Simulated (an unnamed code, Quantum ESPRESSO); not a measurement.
# Mode couplings of CdPd in the L10 ordering in a second program, part 4 of 6

Each step names its level of theory.

So far, highest frequency, solved or plainly interpolated (cm⁻¹): step 4 (phonons and couplings with ph.x: Methfessel–Paxton smearing …) 198. The relaxed cell has a = 3.001, c = 3.657 Å (conventional setting).

The structure was built from a prototype and need not be the compound's stable phase.

### 6. Second program, linear response: Methfessel–Paxton smearing of 0.2 eV

Level of this step: DFT PBEsol, scalar-relativistic, plane waves, GBRV ultrasoft pseudopotentials (Quantum ESPRESSO).

ph.x gives each mode's frequency and linewidth; λ of a mode follows from Gaussian double-delta sums over the k mesh, here at four widths.

File ph.in:

```
phonons and couplings
&inputph
   prefix = 'x'
   outdir = './tmp'
   tr2_ph = 1.0d-15
   fildyn = 'x.dyn'
   fildvscf = 'dvscf'
   ldisp = .true.
   nq1 = 2
   nq2 = 2
   nq3 = 2
   electron_phonon = 'simple'
   el_ph_ngauss = 0
   el_ph_sigma = 0.00734986
   el_ph_nsigma = 4
   alpha_mix(1) = 0.5
   amass(1) = 112.414
   amass(2) = 106.42
/
```

Run with:

```
$ OMP_NUM_THREADS=1 mpirun -n 4 ph.x -nk 4 -in ph.in > ph.x.log
```

Log:

```text
[banner, memory and clock lines left out]
Program PHONON v.7.5

     ./tmp/x.save/

     IMPORTANT: XC functional enforced from input :
     Exchange-correlation= PBESOL
                           (   1   4  10   8   0   0   0)
     Any further DFT definition will be discarded
     Please, verify this is what you really want

     G-vector sticks info

     negative rho (up, down):  1.032E-01 0.000E+00
     Reading collected, re-writing distributed wavefunctions in ./tmp/

     Dynamical matrices for ( 2, 2, 2)  uniform grid of q-points
     (   6 q-points):
       N         xq(1)         xq(2)         xq(3)
       1   0.000000000   0.000000000   0.000000000
       2   0.000000000   0.000000000  -0.410326399
       3   0.000000000  -0.500000000   0.000000000
       4   0.000000000  -0.500000000  -0.410326399
       5  -0.500000000  -0.500000000   0.000000000
       6  -0.500000000  -0.500000000  -0.410326399

     Number and degeneracy of irreps per q-point
       N         xq(1)         xq(2)         xq(3)   N irreps
       1   0.000000000   0.000000000   0.000000000       4
        1   1   2   2
       2   0.000000000   0.000000000  -0.410326399       4
        1   2   1   2
       3   0.000000000  -0.500000000   0.000000000       6
     No degeneracy
       4   0.000000000  -0.500000000  -0.410326399       6
     No degeneracy
       5  -0.500000000  -0.500000000   0.000000000       4
        1   1   2   2
       6  -0.500000000  -0.500000000  -0.410326399       4
        1   2   1   2

     Saving dvscf to file. Distribute only q points, not irreducible representations.

     Calculation of q =    0.0000000   0.0000000   0.0000000

     phonons and couplings

     bravais-lattice index     =            6
     lattice parameter (alat)  =       5.6717  a.u.
     unit-cell volume          =     222.3163 (a.u.)^3
     number of atoms/cell      =            2
     number of atomic types    =            2
     kinetic-energy cut-off    =      35.0000  Ry
     charge density cut-off    =     280.0000  Ry
     convergence threshold     =      1.0E-15
     beta                      =       0.5000
     number of iterations used =            4
     Exchange-correlation= PBESOL
                           (   1   4  10   8   0   0   0)

     celldm(1)=    5.67166  celldm(2)=    0.00000  celldm(3)=    1.21854
     celldm(4)=    0.00000  celldm(5)=    0.00000  celldm(6)=    0.00000

     crystal axes: (cart. coord. in units of alat)
               a(1) = (  1.0000  0.0000  0.0000 )
               a(2) = (  0.0000  1.0000  0.0000 )
               a(3) = (  0.0000  0.0000  1.2185 )

     reciprocal axes: (cart. coord. in units 2 pi/alat)
               b(1) = (  1.0000  0.0000  0.0000 )
               b(2) = (  0.0000  1.0000  0.0000 )
               b(3) = (  0.0000  0.0000  0.8207 )

     Atoms inside the unit cell:

     Cartesian axes

     site n.  atom      mass           positions (alat units)
        1  Cd    112.4140   tau(    1) = (    0.00000    0.00000    0.00000  )
        2  Pd    106.4200   tau(    2) = (    0.50000    0.50000    0.60927  )

     Computing dynamical matrix for
                    q = (   0.0000000   0.0000000   0.0000000 )

     17 Sym.Ops. (with q -> -q+G )

     G cutoff =  228.1491  (  17609 G-vectors)     FFT grid: ( 32, 32, 40)
     G cutoff =  114.0746  (   6199 G-vectors)  smooth grid: ( 24, 24, 27)

     number of k points=    60  Methfessel-Paxton smearing, width (Ry)=  0.0147

     PseudoPot. # 1 for Cd read from file:
     ./pseudo/Cd.upf
     Pseudo is Ultrasoft + core correction, Zval = 12.0
     Using radial grid of  889 points,  6 beta functions with:
                l(1) =   0
                l(2) =   0
                l(3) =   1
                l(4) =   1
                l(5) =   2
                l(6) =   2
     Q(r) pseudized with  6 coefficients,  rinner =    1.000   1.000   1.000
                                                       1.000   1.000

     PseudoPot. # 2 for Pd read from file:
     ./pseudo/Pd.upf
     Pseudo is Ultrasoft + core correction, Zval = 16.0
     Using radial grid of  887 points,  6 beta functions with:
                l(1) =   0
                l(2) =   0
                l(3) =   1
                l(4) =   1
                l(5) =   2
                l(6) =   2
     Q(r) pseudized with  8 coefficients,  rinner =    1.130   1.130   1.130
                                                       1.130   1.130

     Mode symmetry, D_4h(4/mmm) point group:

     Atomic displacements:
     There are    4 irreducible representations

     Representation     1      1 modes -  To be done

     Representation     2      1 modes -  To be done

     Representation     3      2 modes -  To be done

     Representation     4      2 modes -  To be done

     Alpha used in Ewald sum =   2.7000

     negative rho (up, down):  1.032E-01 0.000E+00

     Representation #   1 mode #   1

     Self-consistent Calculation

     Pert. #  1: Fermi energy shift (Ry) =     0.0000E+00     0.0000E+00

      thresh= 1.000E-02 alpha_mix =  0.500 |ddv_scf|^2 =  6.853E-05

     Pert. #  1: Fermi energy shift (Ry) =     0.0000E+00     0.0000E+00

      thresh= 8.278E-04 alpha_mix =  0.500 |ddv_scf|^2 =  3.675E-06

     Pert. #  1: Fermi energy shift (Ry) =     0.0000E+00     0.0000E+00

      thresh= 1.917E-04 alpha_mix =  0.500 |ddv_scf|^2 =  2.871E-08

     Pert. #  1: Fermi energy shift (Ry) =     0.0000E+00     0.0000E+00

      thresh= 1.694E-05 alpha_mix =  0.500 |ddv_scf|^2 =  1.071E-09

     Pert. #  1: Fermi energy shift (Ry) =     0.0000E+00     0.0000E+00

      thresh= 3.273E-06 alpha_mix =  0.500 |ddv_scf|^2 =  1.112E-11

     Pert. #  1: Fermi energy shift (Ry) =     0.0000E+00     0.0000E+00

      thresh= 3.334E-07 alpha_mix =  0.500 |ddv_scf|^2 =  8.915E-13

     Pert. #  1: Fermi energy shift (Ry) =     0.0000E+00     0.0000E+00

      thresh= 9.442E-08 alpha_mix =  0.500 |ddv_scf|^2 =  9.077E-15

     Pert. #  1: Fermi energy shift (Ry) =     0.0000E+00     0.0000E+00

      thresh= 9.527E-09 alpha_mix =  0.500 |ddv_scf|^2 =  1.624E-15

     Pert. #  1: Fermi energy shift (Ry) =     0.0000E+00     0.0000E+00

      thresh= 4.030E-09 alpha_mix =  0.500 |ddv_scf|^2 =  5.082E-18

     End of self-consistent calculation

     Convergence has been achieved

     Representation #   2 mode #   2

     Self-consistent Calculation

     Pert. #  1: Fermi energy shift (Ry) =     0.0000E+00     0.0000E+00

      thresh= 1.000E-02 alpha_mix =  0.500 |ddv_scf|^2 =  1.461E-04

     Pert. #  1: Fermi energy shift (Ry) =     0.0000E+00     0.0000E+00

      thresh= 1.209E-03 alpha_mix =  0.500 |ddv_scf|^2 =  6.505E-06

[...]
PseudoPot. # 2 for Pd read from file:
     ./pseudo/Pd.upf
     Pseudo is Ultrasoft + core correction, Zval = 16.0
     Using radial grid of  887 points,  6 beta functions with:
[...]
Q(r) pseudized with  8 coefficients,  rinner =    1.130   1.130   1.130
                                                       1.130   1.130

     atomic species   valence    mass     pseudopotential
     Cd               12.00   112.41400     Cd( 1.00)
     Pd               16.00   106.42000     Pd( 1.00)

     16 Sym. Ops., with inversion, found

   Cartesian axes

     site n.     atom                  positions (alat units)
         1        Cd     tau(   1) = (   0.0000000   0.0000000   0.0000000  )
         2        Pd     tau(   2) = (   0.5000000   0.5000000   0.6092711  )

     number of k points=   120  Methfessel-Paxton smearing, width (Ry)=  0.0147

     Number of k-points >= 100: set verbosity='high' to print them.

     Dense  grid:    17609 G-vectors     FFT dimensions: (  32,  32,  40)

     Smooth grid:     6199 G-vectors     FFT dimensions: (  24,  24,  27)

     The potential is recalculated from file :
     ./tmp/_ph0/x.q_6/x.save/charge-density

     negative rho (up, down):  1.032E-01 0.000E+00
     Starting wfcs are   21 atomic +    3 random wfcs

     Band Structure Calculation
     Davidson diagonalization with overlap

     ethr =  3.57E-11,  avg # of iterations = 23.5

     End of band structure calculation

     Number of k-points >= 100: set verbosity='high' to print the bands.

     the Fermi energy is    15.9729 ev

     Writing config to output data dir ./tmp/_ph0/x.q_6/x.save/ :
     XML data file

     phonons and couplings

     bravais-lattice index     =            6
     lattice parameter (alat)  =       5.6717  a.u.
     unit-cell volume          =     222.3163 (a.u.)^3
     number of atoms/cell      =            2
     number of atomic types    =            2
     kinetic-energy cut-off    =      35.0000  Ry
     charge density cut-off    =     280.0000  Ry
     convergence threshold     =      1.0E-15
     beta                      =       0.5000
     number of iterations used =            4
     Exchange-correlation= PBESOL
                           (   1   4  10   8   0   0   0)

     celldm(1)=    5.67166  celldm(2)=    0.00000  celldm(3)=    1.21854
     celldm(4)=    0.00000  celldm(5)=    0.00000  celldm(6)=    0.00000

     crystal axes: (cart. coord. in units of alat)
               a(1) = (  1.0000  0.0000  0.0000 )
               a(2) = (  0.0000  1.0000  0.0000 )
               a(3) = (  0.0000  0.0000  1.2185 )

     reciprocal axes: (cart. coord. in units 2 pi/alat)
               b(1) = (  1.0000  0.0000  0.0000 )
               b(2) = (  0.0000  1.0000  0.0000 )
               b(3) = (  0.0000  0.0000  0.8207 )

     Atoms inside the unit cell:

     Cartesian axes

     site n.  atom      mass           positions (alat units)
        1  Cd    112.4140   tau(    1) = (    0.00000    0.00000    0.00000  )
        2  Pd    106.4200   tau(    2) = (    0.50000    0.50000    0.60927  )

     Computing dynamical matrix for
                    q = (  -0.5000000  -0.5000000  -0.4103264 )

     17 Sym.Ops. (with q -> -q+G )

     G cutoff =  228.1491  (  17609 G-vectors)     FFT grid: ( 32, 32, 40)
     G cutoff =  114.0746  (   6199 G-vectors)  smooth grid: ( 24, 24, 27)

     number of k points=   120  Methfessel-Paxton smearing, width (Ry)=  0.0147

     PseudoPot. # 1 for Cd read from file:
     ./pseudo/Cd.upf
     Pseudo is Ultrasoft + core correction, Zval = 12.0
     Using radial grid of  889 points,  6 beta functions with:
[...]
l(5) =   2
                l(6) =   2
     Q(r) pseudized with  6 coefficients,  rinner =    1.000   1.000   1.000
                                                       1.000   1.000

     PseudoPot. # 2 for Pd read from file:
     ./pseudo/Pd.upf
     Pseudo is Ultrasoft + core correction, Zval = 16.0
     Using radial grid of  887 points,  6 beta functions with:
                l(1) =   0
                l(2) =   0
                l(3) =   1
                l(4) =   1
                l(5) =   2
                l(6) =   2
     Q(r) pseudized with  8 coefficients,  rinner =    1.130   1.130   1.130
                                                       1.130   1.130

     Mode symmetry, D_4h(4/mmm) point group:

     Atomic displacements:
     There are    4 irreducible representations

     Representation     1      1 modes -  To be done

     Representation     2      2 modes -  To be done

     Representation     3      1 modes -  To be done

     Representation     4      2 modes -  To be done

     Alpha used in Ewald sum =   2.7000

     negative rho (up, down):  1.032E-01 0.000E+00

     Representation #   1 mode #   1

     Self-consistent Calculation

[...]
End of self-consistent calculation

     Convergence has been achieved

     Representation #   2 modes #   2   3

     Self-consistent Calculation

[...]
End of self-consistent calculation

     Convergence has been achieved

     Representation #   3 mode #   4

     Self-consistent Calculation

[...]
thresh= 4.433E-09 alpha_mix =  0.500 |ddv_scf|^2 =  1.632E-16

     End of self-consistent calculation

     Convergence has been achieved

     Representation #   4 modes #   5   6

     Self-consistent Calculation

      thresh= 1.000E-02 alpha_mix =  0.500 |ddv_scf|^2 =  2.180E-05

      thresh= 4.669E-04 alpha_mix =  0.500 |ddv_scf|^2 =  6.516E-07

      thresh= 8.072E-05 alpha_mix =  0.500 |ddv_scf|^2 =  3.692E-09

      thresh= 6.077E-06 alpha_mix =  0.500 |ddv_scf|^2 =  4.287E-11

      thresh= 6.548E-07 alpha_mix =  0.500 |ddv_scf|^2 =  1.367E-12

      thresh= 1.169E-07 alpha_mix =  0.500 |ddv_scf|^2 =  9.212E-14

      thresh= 3.035E-08 alpha_mix =  0.500 |ddv_scf|^2 =  5.848E-16

     End of self-consistent calculation

     Convergence has been achieved

     Number of q in the star =    1
     List of q in the star:
          1  -0.500000000  -0.500000000  -0.410326399

     Diagonalizing the dynamical matrix

     q = (   -0.500000000  -0.500000000  -0.410326399 )

 **************************************************************************
     freq (    1) =       3.846495 [THz] =     128.305254 [cm-1]
     freq (    2) =       3.984755 [THz] =     132.917108 [cm-1]
     freq (    3) =       4.203861 [THz] =     140.225706 [cm-1]
     freq (    4) =       4.203861 [THz] =     140.225706 [cm-1]
     freq (    5) =       4.653882 [THz] =     155.236779 [cm-1]
     freq (    6) =       4.653882 [THz] =     155.236779 [cm-1]
 **************************************************************************

     Mode symmetry, D_4h(4/mmm) point group:

     freq (   1-   1) =        128.3  [cm-1]   --> B_2g X_3  M_3
     freq (   2-   2) =        132.9  [cm-1]   --> A_2u X_4' M_4'
     freq (   3-   4) =        140.2  [cm-1]   --> E_g  X_5  M_5
     freq (   5-   6) =        155.2  [cm-1]   --> E_u  X_5' M_5'

     Gaussian Broadening:   0.007 Ry, ngauss=   0
     DOS =  2.320792 states/spin/Ry/Unit Cell at Ef= 15.966033 eV
     double delta at Ef =  0.002058
[...]
Gaussian Broadening:   0.015 Ry, ngauss=   0
     DOS =  2.265930 states/spin/Ry/Unit Cell at Ef= 16.001502 eV
     double delta at Ef =  4.376135
[...]
Gaussian Broadening:   0.022 Ry, ngauss=   0
     DOS =  2.954575 states/spin/Ry/Unit Cell at Ef= 16.013222 eV
     double delta at Ef = 12.267541
[...]
lambda(    5)=  0.0077   gamma=    0.47 GHz
     lambda(    6)=  0.0077   gamma=    0.47 GHz

     Gaussian Broadening:   0.029 Ry, ngauss=   0
     DOS =  3.391013 states/spin/Ry/Unit Cell at Ef= 16.018486 eV
     double delta at Ef = 17.816273
     lambda(    1)=  0.0646   gamma=    3.10 GHz
     lambda(    2)=  0.0073   gamma=    0.38 GHz
     lambda(    3)=  0.0096   gamma=    0.55 GHz
     lambda(    4)=  0.0096   gamma=    0.55 GHz
     lambda(    5)=  0.0134   gamma=    0.94 GHz
     lambda(    6)=  0.0134   gamma=    0.94 GHz
```

This step gave:

| Quantity | Value |
| --- | --- |
| highest frequency, solved or plainly interpolated | 198.0 cm⁻¹ |
| omega log against width | 16.25, 15.36, 14.35, 13.42 meV, at widths 0.1 to 0.4 eV |

As ph.x prints them, no sum rule imposed; at the zone centre the sum is no linewidth. Double-delta sums:

```tsv
q1	q2	q3	star	mode	omega (meV)	lambda_q, sigma 0.1 eV	lambda_q, sigma 0.2 eV	lambda_q, sigma 0.3 eV	lambda_q, sigma 0.4 eV	half width at sigma 0.2 (meV)
0	0	0	1	1	-0.7057	0	0	0	0	0
0	0	0	1	2	-0.6222	0	0	0	0	4.14e-5
0	0	0	1	3	-0.6222	0	0	0	0	4.14e-5
0	0	0	1	4	18.73	0	0	0	1.00e-4	0
0	0	0	1	5	18.73	0	0	0	1.00e-4	0
0	0	0	1	6	23.58	5.00e-4	0.0091	0.0112	0.0109	0.002647
0	0	-0.5	1	1	13.01	0	0.0019	0.0173	0.0274	1.65e-4
0	0	-0.5	1	2	13.01	0	0.0019	0.0173	0.0274	1.65e-4
0	0	-0.5	1	3	13.41	0	5.00e-4	0.0018	0.0021	4.14e-5
0	0	-0.5	1	4	13.41	0	5.00e-4	0.0018	0.0021	4.14e-5
0	0	-0.5	1	5	16.9	0	0.0033	0.01	0.0103	4.96e-4
0	0	-0.5	1	6	19.63	0	0.0158	0.0375	0.037	0.003184
0	-0.5	0	2	1	12.82	0	0	4.00e-4	0.0014	0
0	-0.5	0	2	2	13.41	0	0.006	0.0207	0.0307	5.79e-4
0	-0.5	0	2	3	16.28	0	0	2.00e-4	9.00e-4	0
0	-0.5	0	2	4	16.46	0	3.00e-4	0.002	0.0055	4.14e-5
0	-0.5	0	2	5	18.31	0.0063	0.0237	0.0306	0.0321	0.004177
0	-0.5	0	2	6	21.28	0.0076	0.0265	0.0354	0.0405	0.006286
0	-0.5	-0.5	2	1	5.989	0	8.00e-4	0.0207	0.0577	0
0	-0.5	-0.5	2	2	8.752	0	0.0116	0.0221	0.0249	4.55e-4
0	-0.5	-0.5	2	3	12.53	0	0.0051	0.0139	0.0163	4.14e-4
0	-0.5	-0.5	2	4	14.12	0	7.00e-4	0.0138	0.0295	8.27e-5
0	-0.5	-0.5	2	5	23.73	0	1.00e-4	0.001	0.0022	4.14e-5
0	-0.5	-0.5	2	6	24.55	0	0.0023	0.0046	0.0059	7.44e-4
-0.5	-0.5	0	1	1	11.77	0.0116	0.0421	0.0443	0.043	0.00306
-0.5	-0.5	0	1	2	11.77	0.0116	0.0421	0.0443	0.043	0.00306
-0.5	-0.5	0	1	3	15.21	0.001	0.0186	0.023	0.0233	0.002233
-0.5	-0.5	0	1	4	17.55	4.00e-4	0.0071	0.009	0.0093	0.001158
-0.5	-0.5	0	1	5	23.76	0.0025	0.008	0.0077	0.007	0.002357
-0.5	-0.5	0	1	6	23.76	0.0025	0.008	0.0077	0.007	0.002357
-0.5	-0.5	-0.5	1	1	15.91	0	0.0391	0.0633	0.0646	0.00517
-0.5	-0.5	-0.5	1	2	16.48	0	4.00e-4	0.0045	0.0073	4.14e-5
-0.5	-0.5	-0.5	1	3	17.39	0	2.00e-4	0.0028	0.0096	4.14e-5
-0.5	-0.5	-0.5	1	4	17.39	0	2.00e-4	0.0028	0.0096	4.14e-5
-0.5	-0.5	-0.5	1	5	19.25	0	7.00e-4	0.0077	0.0134	1.24e-4
-0.5	-0.5	-0.5	1	6	19.25	0	7.00e-4	0.0077	0.0134	1.24e-4
```

Mean over the q mesh without its centre; few wavevectors enter, so none of the widths can be taken as converged. Table of coupling constant λ, lambda by Gaussian width:

```tsv
Gaussian width (eV)	coupling constant λ, lambda
0.100	0.0082
0.200	0.0493
0.300	0.0916
0.400	0.122
```

λ runs from 0.0082 at 0.1 eV to 0.122 at 0.4 eV.

[end of part 4 of 6]

[Logs are printed without paths, hosts, clocks, repeated set-up lines and the standing remarks that a program may print on its own settings, such as how far it seeks lower states.]

[Hosts, paths, dates, database ids (printed as entryN), source tags and the programs' standing remarks are cut or masked in the printed files.]
